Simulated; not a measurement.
# ZrC/GaN/ZrN: conductance against the thickness of the layer, part 3 of 6

Wanted: T(E), the conductance and its decay constant for ZrC/GaN/ZrN. The lower electrode is ZrC rock salt(111), the upper one ZrN rock salt(111); the barrier is GaN wurtzite(0001) (whole bilayers). In the first transport cell, after relaxation, the nearest pair of electrode and barrier is Zr–N at 2.65 Å, at a slant, at the lower face and Zr–N at 2.97 Å, along the normal, at the upper one. All share a net of side 3.33 Å, which strains the lower electrode by +0.0 %, the upper one by +2.4 % and the barrier by +3.4 %, against typed lattice constants near PBE's. The first steps treat the bulk electrodes alone.

PBE DFT, plane waves, PAW files (the session's first sound run).

So far. Step 4 (Relaxing the interfaces): The largest force component on a free atom ends at 0.031 eV/Å. The work functions of the outer faces are 6.30 and 5.37 eV.

## (5) Transmission over a wide range of energy

This step: PBE DFT, plane waves, PAW files; ballistic transmission by layer matching between semi-infinite leads.

System of this step: ZrC/GaN/ZrN. The cell holds 38 atoms: 16 Zr, 7 C, 11 N and 4 Ga. Its edges and angles: a = 3.330 Å, b = 3.330 Å, c = 63.362 Å, α = 90.0°, β = 90.0°, γ = 120.0°. Regions: left electrode, 15 atoms (8 Zr and 7 C); barrier, 8 atoms (4 N and 4 Ga); right electrode, 15 atoms (8 Zr and 7 N). Vacuum lies along c.

The relaxed core is set between ideal electrode layers (this cell holds 8 atomic planes between the electrodes; where that differs from the relaxed slab, whole periods were copied in or cut out without a new relaxation), which the solver continues as semi-infinite leads. A wide energy window on a coarse mesh (12×12) shows where the Fermi level lies against the barrier's bands; the projected density of states shows how far the metals' states reach in.

Input file input.yaml:

```yaml
crystal:
  lattice:
    - [3.33, 0.0, 0.0]
    - [-1.665, 2.8838645946, 0.0]
    - [0.0, 0.0, 63.3616463489]
  atoms:
    - { symbol: Zr, position: [0.33333333, 0.66666667, 0.1104769273] }
    - { symbol: C, position: [0.66666667, 0.33333333, 0.1319302483] }
    - { symbol: Zr, position: [0.0, 0.0, 0.1533835692] }
    - { symbol: C, position: [0.33333333, 0.66666667, 0.1748368902] }
    - { symbol: Zr, position: [0.66666667, 0.33333333, 0.1962902111] }
    - { symbol: C, position: [0.0, 0.0, 0.2177435321] }
    - { symbol: Zr, position: [0.33333333, 0.66666667, 0.239196853] }
    - { symbol: C, position: [0.66666667, 0.33333333, 0.2606501739] }
    - { symbol: Zr, position: [0.0, 0.0, 0.2821034949] }
    - { symbol: C, position: [0.33333333, 0.66666667, 0.3035568158] }
    - { symbol: Zr, position: [0.66666667, 0.33333333, 0.3250101368] }
    - { symbol: C, position: [0.0, 0.0, 0.3464634577] }
    - { symbol: Zr, position: [0.33333333, 0.66666667, 0.3679167786] }
    - { symbol: C, position: [0.66666667, 0.33333333, 0.3893700996] }
    - { symbol: Zr, position: [0.0, 0.0, 0.405247467] }
    - { symbol: "N", position: [0.33333333, 0.66666667, 0.433920807] }
    - { symbol: Ga, position: [0.66666667, 0.33333333, 0.4456132029] }
    - { symbol: "N", position: [0.66666667, 0.33333333, 0.476343432] }
    - { symbol: Ga, position: [0.33333333, 0.66666667, 0.4864534342] }
    - { symbol: "N", position: [0.33333333, 0.66666667, 0.5172478528] }
    - { symbol: Ga, position: [0.66666667, 0.33333333, 0.5273835813] }
    - { symbol: "N", position: [0.66666667, 0.33333333, 0.5581391951] }
    - { symbol: Ga, position: [0.33333333, 0.66666667, 0.5690774415] }
    - { symbol: Zr, position: [0.66666667, 0.33333333, 0.6049914626] }
    - { symbol: "N", position: [0.0, 0.0, 0.6226410206] }
    - { symbol: Zr, position: [0.33333333, 0.66666667, 0.6431704092] }
    - { symbol: "N", position: [0.66666667, 0.33333333, 0.6636997978] }
    - { symbol: Zr, position: [0.0, 0.0, 0.6842291864] }
    - { symbol: "N", position: [0.33333333, 0.66666667, 0.7047585751] }
    - { symbol: Zr, position: [0.66666667, 0.33333333, 0.7252879637] }
    - { symbol: "N", position: [0.0, 0.0, 0.7458173523] }
    - { symbol: Zr, position: [0.33333333, 0.66666667, 0.7663467409] }
    - { symbol: "N", position: [0.66666667, 0.33333333, 0.7868761295] }
    - { symbol: Zr, position: [0.0, 0.0, 0.8074055182] }
    - { symbol: "N", position: [0.33333333, 0.66666667, 0.8279349068] }
    - { symbol: Zr, position: [0.66666667, 0.33333333, 0.8484642954] }
    - { symbol: "N", position: [0.0, 0.0, 0.868993684] }
    - { symbol: Zr, position: [0.33333333, 0.66666667, 0.8895230727] }
kpoints:
  mp_grid: { grid: [12, 12, 1] }
scf:
  occupations: { method: fermi_dirac, width: 0.1 }
  max_iter: 150
hamiltonian:
  xc: pbe
output:
  transmission:
    kmesh: [12, 12]
    e_range: [-2.5, 2.5]
    de: 0.1
    leads: [[6, 8], [30, 32]]
  dos: { projected: true, e_range: [-6, 5], de: 0.05 }
  write_potential: true
  write_density: true
  volumetric_format: npy
  elf: true
```

Launch:

```bash
$ dft run input.yaml --threads 4 --pin off --max-ram 10240MiB --backend cpu --events-out ev --progress --plain --runs-dir out
```

Numbers of over 12 decimals in the logs are rounded to 6 here.

Log:

```text
[...]
Crystal: 38 atoms, lattice volume = 608.479 Å³
Basis set: ecut = 420 eV, 12067 PW (Γ)
Bands: 202, of which v1, the nominal top of the filled ones, is band 164 counted from 1 (163 counted from 0)
Symmetry: 6 space group operations
[...]
k-points: 19 of 144 (time reversal used)
[...]
SCF iter   1: F=—  HF=-88091.583834 eV  |F-HF|=—  |Δ(HF+E_count)|=         —  Δρ=6.82e-3  dr2=4.49e1  ethr=1.77e-3  ⟨swp⟩=6.9  Hψ=16088  notcnv=0  defer=33
[...]
SCF iter  11: F=-88091.371777 eV  HF=-88091.371777 eV  |F-HF|=1.31e-8  |Δ(HF+E_count)|=   1.12e-8  Δρ=1.13e-6  dr2=2.54e-8  ethr=3.06e-11  ⟨swp⟩=17.5  Hψ=13209  notcnv=0
SCF 1 converged in 11 iterations: F = -88091.371777 eV  dr2 = 2.54e-8
[...]
transmission: 111 of 1083 steps passed
transmission: 219 of 1083 steps passed
[...]
transmission: 1083 of 1083 steps passed
WARN: The output density's exchange-correlation potential varies sharply where the density is thin. Do not read a vacuum level from v_tot or v_xc, or from such a field of the output density. On a cell that repeats whose density bears no net charge and no dipole along the vacuum's axis use v_es (v_loc + v_h of the components); under efield.dipole_correction with no amplitude use v_es + v_field, which holds any externa [...]
SCF converged after 11 iterations
Free energy (F): -88091.371777 eV
[...]
Internal energy: -88090.922527 eV  (E = F + TS)
E sigma→0 (E₀):  -88091.147152 eV
Entropy (-TS):   -0.449250 eV (-11.822 meV/atom)
Fermi energy:    11.446321 eV
[...]
--- Band table (eV; the first three rows and the last of 19) ---
  k-point 0: bands = [... 160 lower, 11.1937, 11.4473, 11.4888, 11.5276, 11.6482, 11.6482, 11.6715, 11.6715, ... 34 higher]
  k-point 1: bands = [... 160 lower, 11.2451, 11.2718, 11.3573, 11.4172, 11.4522, 11.5728, 11.6324, 11.7910, ... 34 higher]
  k-point 2: bands = [... 160 lower, 11.0646, 11.0716, 11.3256, 11.4374, 11.5647, 11.6884, 11.7541, 11.7892, ... 34 higher]
  k-point 18: bands = [... 160 lower, 11.4244, 11.7739, 11.7812, 11.8581, 11.9689, 12.1083, 12.1251, 12.4787, ... 34 higher]
--- Transmission ---
  basis      : 85 plane waves across, 57 finite elements along
  points     : 19, standing for a mesh of 12 x 12
  energies   : 51 from -2.500000 to 2.500000 eV about the Fermi level, 0.100000 eV apart; the leads are filled to 0.000000 eV, and channels, transmission and decay are at 0.000000 eV
  crystal 0  : Zr1C1, at the sites [6, 8], period 2.7186 Å, over 19.03 Å; its Hamiltonian steps by up to 12.2 meV
    offset         : up to 0.0000 Å between an atom of the period and one for which it stands
    channels       : 3.333333e-1 a spin
    conductance    : none, the energies end too early or step too widely for 300 K: set another output.transmission.e_range or a lower de, or, where they end at an eighth of basis.ecutwfc, a higher one
    slowest decay  : 0.0515 /Å at (0.1667, 0.0000)
  crystal 1  : N1Zr1, at the sites [30, 32], period 2.6016 Å, over 18.21 Å; its Hamiltonian steps by up to 30.2 meV: too much for a lead, lay more layers or, if its atoms are ordered, name the step of that order
[...]
channels       : 1.333333e0 a spin
[...]
slowest decay  : 0.2367 /Å at (0.3333, 0.3333)
  junction   : crystal 0 to crystal 1, 17.72 to 46.09 Å
    transmission   : 2.508285e-3 a spin
[...]
```

Elapsed: 2.2 min, on 4 threads of Intel Xeon Platinum 8488C (Sapphire Rapids), shared host; peak memory 4.3 GiB.

Reading the cycles: dr2 is the Hartree energy of the density residual (eV), the measure of convergence; HF is the Harris–Foulkes estimate of the energy, which meets the free energy F at convergence.

Numbers from this step:

- free energy: -88091.3718 eV
- Fermi energy: 11.45 eV
- level to which the leads are filled: 0 eV from the Fermi level
- transmission at the Fermi level (a spin, zone mean): 0.002508
- channels of the lower lead: 0.3333
- channels of the upper lead: 1.333
- potential step in the lower lead: 12.2 meV
- potential step in the upper lead: 30.2 meV

One spin. The transmission, zone mean by energy, zero at the Fermi level:

| energy (eV) | transmission, zone mean |
| --- | --- |
| -2.50 | 1.6e-4 |
| -2.40 | 1.4e-4 |
| -2.20 | 5.4e-5 |
| -2.10 | 5.5e-5 |
| -2.00 | 1.4e-4 |
| -1.80 | 0.00494 |
| -1.70 | 0.0121 |
| -1.60 | 0.00106 |
| -1.40 | 7.9e-4 |
| -1.30 | 0.00104 |
| -1.10 | 5.9e-5 |
| -1.00 | 3.5e-5 |
| -0.90 | 2.2e-5 |
| -0.70 | 1.9e-4 |
| -0.60 | 1.5e-4 |
| -0.50 | 1.3e-4 |
| -0.30 | 4.8e-4 |
| -0.20 | 0.00267 |
| -0.10 | 0.0205 |
| 0.00 | 0.00251 |
| 0.10 | 0.00230 |
| 0.20 | 0.00654 |
| 0.30 | 0.00307 |
| 0.50 | 0.0136 |
| 0.60 | 0.0381 |
| 0.70 | 0.0300 |
| 0.90 | 0.0646 |
| 1.00 | 0.155 |
| 1.10 | 0.130 |
| 1.30 | 0.0725 |
| 1.40 | 0.0853 |
| 1.60 | 0.0716 |
| 1.70 | 0.0822 |
| 1.80 | 0.0769 |
| 2.00 | 0.134 |
| 2.10 | 0.138 |
| 2.20 | 0.218 |
| 2.40 | 0.236 |
| 2.50 | 0.248 |

One spin. Table of open channels, zone mean by energy, zero at the Fermi level:

| energy (eV) | lower lead | upper lead |
| --- | --- | --- |
| -2.50 | 1.42 | 0.194 |
| -2.40 | 1.92 | 0.271 |
| -2.20 | 2.17 | 0.312 |
| -2.10 | 2.29 | 0.312 |
| -2.00 | 1.94 | 0.396 |
| -1.80 | 1.85 | 0.396 |
| -1.70 | 1.69 | 0.521 |
| -1.60 | 1.58 | 0.521 |
| -1.40 | 1.42 | 0.729 |
| -1.30 | 1.42 | 0.729 |
| -1.10 | 1.08 | 0.729 |
| -1.00 | 1.08 | 0.812 |
| -0.90 | 0.917 | 0.812 |
| -0.70 | 0.833 | 1.02 |
| -0.60 | 0.833 | 1.10 |
| -0.50 | 0.667 | 1.12 |
| -0.30 | 0.542 | 1.33 |
| -0.20 | 0.417 | 1.33 |
| -0.10 | 0.292 | 1.28 |
| 0.00 | 0.333 | 1.33 |
| 0.10 | 0.25 | 1.38 |
| 0.20 | 0.458 | 1.5 |
| 0.30 | 0.542 | 1.42 |
| 0.50 | 0.542 | 1.62 |
| 0.60 | 0.542 | 1.83 |
| 0.70 | 0.542 | 1.67 |
| 0.90 | 0.792 | 1.83 |
| 1.00 | 0.771 | 1.71 |
| 1.10 | 0.938 | 1.71 |
| 1.30 | 0.958 | 1.83 |
| 1.40 | 1 | 1.92 |
| 1.60 | 1.12 | 1.76 |
| 1.70 | 1.21 | 1.93 |
| 1.80 | 1.21 | 2.01 |
| 2.00 | 1.29 | 2.31 |
| 2.10 | 1.29 | 2.56 |
| 2.20 | 1.33 | 2.47 |
| 2.40 | 1.46 | 2.64 |
| 2.50 | 1.46 | 2.97 |

Transmission over k1 and k2. At 0.0000 eV from the Fermi level; zeros and values more than six decades under the largest are shown at that floor.

log10 of the mean of each cell; the least values stand at a floor. Values, 12 rows by 12 columns:
```
-7.2 -4.1 -7.2 -7.2 -7.2 -7.2 -4.1 -7.2 -7.2 -7.2 -7.2 -7.2
-7.2 -7.2 -3.4 -7.2 -7.2 -7.2 -3.4 -7.2 -7.2 -7.2 -7.2 -7.2
-7.2 -7.2 -7.2 -3.5 -7.2 -7.2 -3.5 -7.2 -7.2 -7.2 -7.2 -7.2
-7.2 -7.2 -7.2 -7.2 -7.2 -7.2 -7.2 -7.2 -7.2 -7.2 -7.2 -7.2
-7.2 -7.2 -7.2 -7.2 -7.2 -1.2 -1.2 -7.2 -7.2 -7.2 -7.2 -7.2
-7.2 -4.1 -3.4 -3.5 -7.2 -1.2 -3.1 -1.2 -7.2 -3.5 -3.4 -4.1
-7.2 -7.2 -7.2 -7.2 -7.2 -7.2 -1.2 -1.2 -7.2 -7.2 -7.2 -7.2
-7.2 -7.2 -7.2 -7.2 -7.2 -7.2 -7.2 -7.2 -7.2 -7.2 -7.2 -7.2
-7.2 -7.2 -7.2 -7.2 -7.2 -7.2 -3.5 -7.2 -7.2 -3.5 -7.2 -7.2
-7.2 -7.2 -7.2 -7.2 -7.2 -7.2 -3.4 -7.2 -7.2 -7.2 -3.4 -7.2
-7.2 -7.2 -7.2 -7.2 -7.2 -7.2 -4.1 -7.2 -7.2 -7.2 -7.2 -4.1
-7.2 -7.2 -7.2 -7.2 -7.2 -7.2 -7.2 -7.2 -7.2 -7.2 -7.2 -7.2
```
Columns: k1 (b1) from -0.5 to 0.417; rows upwards: k2 (b2) from -0.5 to 0.417.

Open channels of the lower lead over k1 and k2. At 0.0000 eV from the Fermi level.

Ten even steps from '_' (0.00) to '@' (3.00):
```
__**________**__________
____--______--__________
______--____--__________
________________________
__________@@@@__________
--**----__@@@@@@__----**
____________@@@@________
________________________
____________--____--____
____________--______--__
____________**________**
--__________--__________
```
Columns: k1 (b1) from -0.5 to 0.417; rows upwards: k2 (b2) from -0.5 to 0.417.

Open channels of the upper lead over k1 and k2. At 0.0000 eV from the Fermi level.

Ten even steps from '_' (0.00) to '@' (3.00):
```
------****--------------
--------**----------__--
****----****----****----
--******--**--******----
------************------
----------**@@**--------
--------************----
------******--**--******
**----****----****----**
----__----------**------
----------------****----
------**----------**----
```
Columns: k1 (b1) from -0.5 to 0.417; rows upwards: k2 (b2) from -0.5 to 0.417.

Projected DOS an atom over height of the atomic layer and energy from the Fermi level. Layers: Zr C Zr C Zr C Zr C Zr C Zr C Zr C Zr N Ga N Ga N Ga N Ga Zr N Zr N Zr N Zr N Zr N Zr N Zr N Zr; projections on atoms miss part of the total, and the computed bands can run out at the top of the range; a column is the mean of 3 neighbouring layers, the last of those left over.

Ten even steps from '0' (0.00 states/eV) to '9' (2.16 states/eV), each cell a mean:
```
4121211235365
3111211223233
2111100213234
2110210113124
1000210212122
1000200112122
5000100111114
5111200111114
0000000001014
1111000100012
1222000210011
2444100400000
4999200100000
6546211100000
4212831200000
2222323201210
2222233222221
2111342232334
0000231287968
0000131265665
0000021163433
0000031132322
```
Columns: height of the atomic layer (Å) from 8.36 to 55.7 (not evenly spaced); rows upwards: energy from the Fermi level (eV) from -6 to 2.75.

ELF in the ca plane at fractional y = 0.333, with atoms of C and Zr and Ga and N within 0.2 Å of it. It is the smooth field of the valence electrons, not physical close to the nuclei.

Ten even steps from '0' (0.05) to '9' (0.80), each cell a mean:
```
47897410122221368974211367522310037985101231
69889610111001499897301798961221389899511111
79439720020001595288302972781122598259721112
69669710011001497598302885871122499579621112
58999510122112389996211589831211159997311221
24664211344321146653232133224311114652111243
01222112467530002222245311256412311211231367
00111112567630001112356421367413421111342367
12432111356421024422244211135311212431221255
```
Columns run along c (16.0 Å, from fractional 0.46 to 0.71 of the cell), rows up along a (3.3 Å). Atoms in or near the plane, at fractional coordinates: N at (0.48, 0.67), Ga at (0.53, 0.67), N at (0.56, 0.67), Zr at (0.60, 0.67), N at (0.66, 0.67).

Valence density in the ca plane at fractional y = 0.333, with atoms of C and Zr and Ga and N within 0.2 Å of it. It is the smooth field of the valence electrons, not physical close to the nuclei.

Values in e/Å³, 5 rows by 16 columns, each cell a mean:
```
 1  1  0  0  2  1  1  0  1  2  0  0  1  1  0  0
 2  2  0  1 17  1  3  0  2  3  0  0  2  2  0  0
 1  1  0  0  2  1  1  0  1  2  0  0  1  1  0  0
 0  0  0  0  0  0  0  0  0  0  0  0  0  0  0  0
 0  0  0  0  0  0  0  0  0  0  0  0  0  0  0  0
```
Columns run along c (16.0 Å, from fractional 0.46 to 0.71 of the cell), rows up along a (3.3 Å). Atoms in or near the plane, at fractional coordinates: N at (0.48, 0.67), Ga at (0.53, 0.67), N at (0.56, 0.67), Zr at (0.60, 0.67), N at (0.66, 0.67).

Electrostatic potential energy in the ca plane at fractional y = 0.333, with atoms of C and Zr and Ga and N within 0.2 Å of it. With pseudopotentials it is smooth inside the atoms' cores, unlike the true potential.

Ten even steps from '0' (-51 eV) to '9' (13 eV), each cell a mean:
```
99989999998778999999999865689999999899989999
87447999986666885369998510158999996358999998
85005999976666761038997300048999983017999997
86116999976666872159998400048999994127999998
99778999987667997789998632478999998679999998
99999999999889999999999877889998889999888999
99998899999999999988999999999987789998778999
99988899999999999988999999999987789998777899
99998899999999999999999988999988889998878999
```
Columns run along c (16.0 Å, from fractional 0.46 to 0.71 of the cell; values clipped at the 3rd and 97th percentile), rows up along a (3.3 Å). Atoms in or near the plane, at fractional coordinates: N at (0.48, 0.67), Ga at (0.53, 0.67), N at (0.56, 0.67), Zr at (0.60, 0.67), N at (0.66, 0.67).

At the Fermi level the transmission is 0.0025, as a zone mean for one spin on this coarse mesh. At the Fermi level the layers of this cell's barrier hold from 0.011 to 0.19 states an eV and atom. In the worse lead the potential repeats within 30 meV, which the program flags as too much for a lead, so G carries that doubt.

(Continued in part 4 of 6.)

[Logs are printed without paths, hosts, clocks, repeated set-up lines and the standing remarks that a program may print on its own settings, such as how far it seeks lower states.]

[Hosts, paths, dates, database ids (printed as entryN), source tags and the programs' standing remarks are cut or masked in the printed files.]
